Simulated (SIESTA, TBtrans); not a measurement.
# 21 atomic layers of GaSb(001), Sb-terminated, between Mo(100) leads (relaxed at zero bias, lead layers held): electron transport, part 2 of 2

Aim: how much does the transmission of 21 atomic layers of GaSb(001), Sb-terminated, between Mo(100) leads (relaxed at zero bias, lead layers held) hang on the level of theory, and what does each level cost? The current runs along the third cell vector; the first and last atoms are layers of the leads.

SIESTA 5.4.2 and TBtrans 5.4.2; PBE, numerical atomic orbitals (DZP), PseudoDojo norm-conserving files converted to PSML; other levels are named step by step (the session's first sound run).

So far, conductance (G₀): step 5 (transmission at zero bias, case PBE, DZP, periodic) 0.00736. Also open channels of the lead: step 5 3.28.

### 6. The junction at zero bias, case basis SZP

This step: PBE, numerical atomic orbitals (SZP), PseudoDojo norm-conserving files converted to PSML; periodic run of the junction (SIESTA 5.4.2).

Changed here: basis SZP. A smaller basis is cheaper as a rule and a larger one more complete; the conductance shows what that is worth. The electrode was run again at this level first.

Input file DEV.fdf:

```
SystemLabel DEV
NumberOfAtoms 47
NumberOfSpecies 3
%block ChemicalSpeciesLabel
  1 42 Mo
  2 51 Sb
  3 31 Ga
%endblock ChemicalSpeciesLabel
LatticeConstant 1.0 Ang
%block LatticeVectors
  4.468915 0.000000 0.000000
  0.000000 4.468915 0.000000
  0.000000 0.000000 53.643510
%endblock LatticeVectors
AtomicCoordinatesFormat Ang
%block AtomicCoordinatesAndAtomicSpecies
  0.000000 0.000000 0.790000 1
  2.234457 2.234457 0.790000 1
  2.234457 0.000000 2.370000 1
  0.000000 2.234457 2.370000 1
  0.000000 0.000000 3.950000 1
  2.234457 2.234457 3.950000 1
  2.234457 0.000000 5.530000 1
  0.000000 2.234457 5.530000 1
  -0.000001 -0.000001 7.107463 1
  2.234457 2.234457 7.144005 1
  2.234457 -0.000000 8.612969 1
  -0.000001 2.234457 8.593998 1
  -0.000000 -0.000000 10.373766 2
  2.234457 -0.000000 12.204627 3
  2.234457 2.234457 13.752502 2
  -0.000000 2.234457 15.327149 3
  0.000001 -0.000000 16.852857 2
  2.234458 0.000001 18.381595 3
  2.234458 2.234458 19.905001 2
  -0.000000 2.234457 21.437406 3
  -0.000000 -0.000000 22.968827 2
  2.234457 -0.000000 24.500195 3
  2.234457 2.234457 26.031897 2
  -0.000000 2.234457 27.563317 3
  -0.000001 -0.000000 29.094820 2
  2.234457 -0.000000 30.626104 3
  2.234457 2.234457 32.158573 2
  -0.000000 2.234457 33.682122 3
  -0.000000 -0.000000 35.210696 2
  2.234457 -0.000000 36.736546 3
  2.234457 2.234457 38.311262 2
  -0.000000 2.234457 39.859089 3
  -0.000000 -0.000000 41.692932 2
  2.234457 -0.000001 43.480233 1
  -0.000001 2.234457 43.461350 1
  -0.000001 -0.000001 44.963143 1
  2.234457 2.234457 44.923551 1
  2.234457 -0.000001 46.563317 1
  -0.000001 2.234457 46.570579 1
  0.000000 0.000000 48.113510 1
  2.234457 2.234457 48.113510 1
  2.234457 0.000000 49.693510 1
  0.000000 2.234457 49.693510 1
  0.000000 0.000000 51.273510 1
  2.234457 2.234457 51.273510 1
  2.234457 0.000000 52.853510 1
  0.000000 2.234457 52.853510 1
%endblock AtomicCoordinatesAndAtomicSpecies
XC.Functional GGA
XC.Authors PBE
PAO.BasisSize SZP
PAO.EnergyShift 0.01 Ry
PAO.SplitNorm 0.15
Mesh.Cutoff 300 Ry
ElectronicTemperature 300 K
Spin non-polarized
MaxSCFIterations 200
SCF.MustConverge true
SCF.DM.Tolerance 0.0001
SCF.H.Tolerance 0.001 eV
SCF.Mixer.Method Pulay
SCF.Mixer.Weight 0.05
SCF.Mixer.History 10
WriteMullikenPop 1
%block kgrid.MonkhorstPack
  6 0 0 0.0
  0 6 0 0.0
  0 0 2 0.0
%endblock kgrid.MonkhorstPack
%block TS.Elecs
  Left
  Right
%endblock TS.Elecs
%block TS.Elec.Left
  HS ELEC.TSHS
  DM-init bulk
  chemical-potential Left
  semi-inf-direction -A3
  electrode-position 1
  bulk true
  Eta 0.0001 eV
  Out-of-core true
  tbt.Out-of-core false
%endblock TS.Elec.Left
%block TS.Elec.Right
  HS ELEC.TSHS
  DM-init bulk
  chemical-potential Right
  semi-inf-direction +A3
  electrode-position end -1
  bulk true
  Eta 0.0001 eV
  Out-of-core true
  tbt.Out-of-core false
%endblock TS.Elec.Right
%block TS.ChemPots
  Left
  Right
%endblock TS.ChemPots
%block TS.ChemPot.Left
  mu V/2
  contour.eq
    begin
      C-Left
      T-Left
    end
%endblock TS.ChemPot.Left
%block TS.Contour.C-Left
  part circle
  from -80.0 eV + V/2 to -10 kT + V/2
  points 40
  method g-legendre
%endblock TS.Contour.C-Left
%block TS.Contour.T-Left
  part tail
  from prev to inf
  points 10
  method g-fermi
%endblock TS.Contour.T-Left
%block TS.ChemPot.Right
  mu -V/2
  contour.eq
    begin
      C-Right
      T-Right
    end
%endblock TS.ChemPot.Right
%block TS.Contour.C-Right
  part circle
  from -80.0 eV - V/2 to -10 kT - V/2
  points 40
  method g-legendre
%endblock TS.Contour.C-Right
%block TS.Contour.T-Right
  part tail
  from prev to inf
  points 10
  method g-fermi
%endblock TS.Contour.T-Right
TS.Elecs.Neglect.Principal true
TS.Contours.Eq.Pole 2.5 eV
%block TS.Contours.nEq
  neq
%endblock TS.Contours.nEq
%block TS.Contour.nEq.neq
  part line
  from -|V|/2 - 5 kT to |V|/2 + 5 kT
  delta 0.02 eV
  method mid-rule
%endblock TS.Contour.nEq.neq
Diag.ParallelOverK true
SaveElectrostaticPotential true
DM.UseSaveDM true
SolutionMethod diagon
TS.HS.Save true
```

Launch:

```sh
$ OMP_NUM_THREADS=1 mpirun -n 4 siesta DEV.fdf > szp.scf0.out
```

Wall time 12 min (4 MPI ranks of Intel Xeon Platinum 8259CL at 2.50GHz (Skylake/Cascade Lake), shared host); peak memory 1.8 GiB.

This step gave:

```
free energy  : -97703.4199 eV
Fermi energy : -3.600 eV
orbitals     : 632
lead step    : 0.06935 eV
```

Counted from each run's Fermi level, the end layer's on-site energies lie 0.069 eV from those of the bulk electrode, a step that scatters a little. The largest force on an atom between the electrode layers is 0.49 eV/Å.

### 7. T(E) at 0 V, case basis SZP

This step: PBE, numerical atomic orbitals (SZP), PseudoDojo norm-conserving files converted to PSML; Hamiltonian of the periodic cell between leads' self-energies (TBtrans 5.4.2).

Input file TBT.fdf:

```
TS.Voltage 0 eV
TBT.HS DEV.TSHS
%block TBT.k
  6 0 0 0.0
  0 6 0 0.0
  0 0 1 0.0
%endblock TBT.k
%block TBT.Contour.line
  from -1.02 eV to 1.02 eV
  delta 0.04 eV
  method mid-rule
%endblock TBT.Contour.line
TBT.T.Bulk true
TBT.DOS.Gf true
TBT.T.Eig 3
TBT.Elecs.Eta 0.0001 eV
%include DEV.fdf
```

Launch:

```sh
$ OMP_NUM_THREADS=1 mpirun -n 4 tbtrans TBT.fdf > szp.tbt0.out
```

The job ended after 63 s (4 MPI ranks; peak memory 0.25 GiB).

Numbers from this step:

```
transmission at the Fermi level : 0.005943
conductance                     : 0.007958 G₀
conductance per area            : 3.09e12 S/m²
```

One spin. Table of transmission by energy, zero at the Fermi level:

energy (eV), transmission and a bar:
```
   -1.000      0.178 #########################
   -0.960      0.044 ######
   -0.880      0.036 #####
   -0.840      0.046 ######
   -0.800      0.096 #############
   -0.760      0.142 ####################
   -0.720      0.105 ##############
   -0.680      0.097 #############
   -0.640      0.087 ############
   -0.560      0.022 ###
   -0.520      0.056 ########
   -0.480      0.069 #########
   -0.440      0.017 ##
   -0.400      0.029 ####
   -0.360      0.013 #
   -0.280      0.008 #
   -0.240      0.009 #
   -0.200      0.011 #
   -0.120      0.025 ###
   -0.080      0.027 ####
   -0.040      0.011 #
    0.000      0.006 
    0.040      0.004 
    0.080      0.003 
    0.120      0.003 
    0.200      0.004 
    0.240      0.003 
    0.280      0.003 
    0.360      0.036 #####
    0.400      0.064 #########
    0.440      0.088 ############
    0.520      0.137 ###################
    0.560      0.166 #######################
    0.640      0.144 ####################
    0.680      0.152 #####################
    0.720      0.162 ######################
    0.800      0.118 ################
    0.840      0.173 ########################
    0.880      0.215 ##############################
    0.960      0.167 #######################
    1.000      0.123 #################
```

The conductance is 0.00796 G0, 8.1 % over that of the case PBE, DZP, periodic. That is a thermal mean; T at the Fermi level itself gives 0.00594 G0. The largest eigenchannels at the Fermi level pass 0.0057 and 2.4e-4 (means over the transverse mesh). Per area that is a resistance of 0.324 Ω µm².

### 8. Levels compared

This step: transmission of one junction over levels of basis, functional and code, with cost (SIESTA post-processed).

The levels are set side by side. They share one geometry, unless a row names other leads, so they differ by the settings that each row names.

Times from shared hosts. Ladder, by row:

```
             level  program  T at E_F, sum over listed spins  conductance (G0)  r.m.s. of T(E) from the first row  core-minutes, all zero-bias steps
PBE, DZP, periodic  TBtrans                         0.005226          0.007363                                  0                              142.5
         basis SZP  TBtrans                         0.005943          0.007958                            0.02213                              54.83
```

1e-10 stands for smaller values and for energies where a level's lead has no channel. The transmission by energy, zero at the Fermi level:

```
energy (eV)  PBE, DZP, periodic  basis SZP
     -1.000               0.229      0.178
     -0.920              0.0351     0.0336
     -0.800              0.0462     0.0960
     -0.760               0.158      0.142
     -0.720               0.107      0.105
     -0.600               0.131     0.0572
     -0.520              0.0297     0.0565
     -0.440              0.0592     0.0168
     -0.320              0.0202    0.00665
     -0.240              0.0126    0.00928
     -0.160              0.0207     0.0149
     -0.040             0.00945     0.0107
      0.000             0.00523    0.00594
      0.040             0.00385    0.00384
      0.160             0.00283    0.00263
      0.240             0.00306    0.00259
      0.320              0.0423     0.0652
      0.440               0.109     0.0880
      0.520               0.164      0.137
      0.600               0.157      0.154
      0.680               0.185      0.152
      0.720               0.161      0.162
      0.800               0.118      0.118
      0.880               0.247      0.215
      0.920               0.184      0.203
      1.000               0.136      0.123
```

### 9. Summary of results

| Quantity | Value |
| --- | --- |
| conductance, PBE, DZP, periodic | 0.00736 G₀ |
| conductance, basis SZP | 0.00796 G₀ |
| largest force component left on a free atom in the relaxation shown, at its settings | 0.0891 eV/Å |

**Reading.** The conductance is 0.00736 G0 by PBE, DZP, periodic and spans 0.00736 (PBE, DZP, periodic) to 0.00796 G0 (basis SZP) over the 2 levels of the ladder counted here; side tests aren't counted. So the choice hardly matters here. In the case PBE, DZP, periodic the junction passes 0.23 % of what the lead's channels allow, which is tunnelling. Among rungs that give a conductance the cost spans 55 to 142 core-minutes on shared hosts, where costs within about 30 % count as alike and the number of cycles enters too; among the ladder's rungs the cheapest within 10 % of the conductance by PBE, DZP, periodic is basis SZP, a match at the Fermi level that need not hold over the whole curve. The transverse mesh and the energy step were not refined, so the conductance is not shown to be converged. The barrier is strained to the lead's lattice, with one termination and registry; semilocal functionals give it too small a gap. Of the session's 8 records, 1 is not shown: repeated electrode runs and relaxations, cycles of the same form as earlier ones, some side tests of settings, or summaries that rest on unsound runs.

[Logs are printed without paths, hosts, clocks, repeated set-up lines and the standing remarks that a program may print on its own settings, such as how far it seeks lower states.]

[Hosts, paths, dates, database ids (printed as entryN), source tags and the programs' standing remarks are cut or masked in the printed files.]
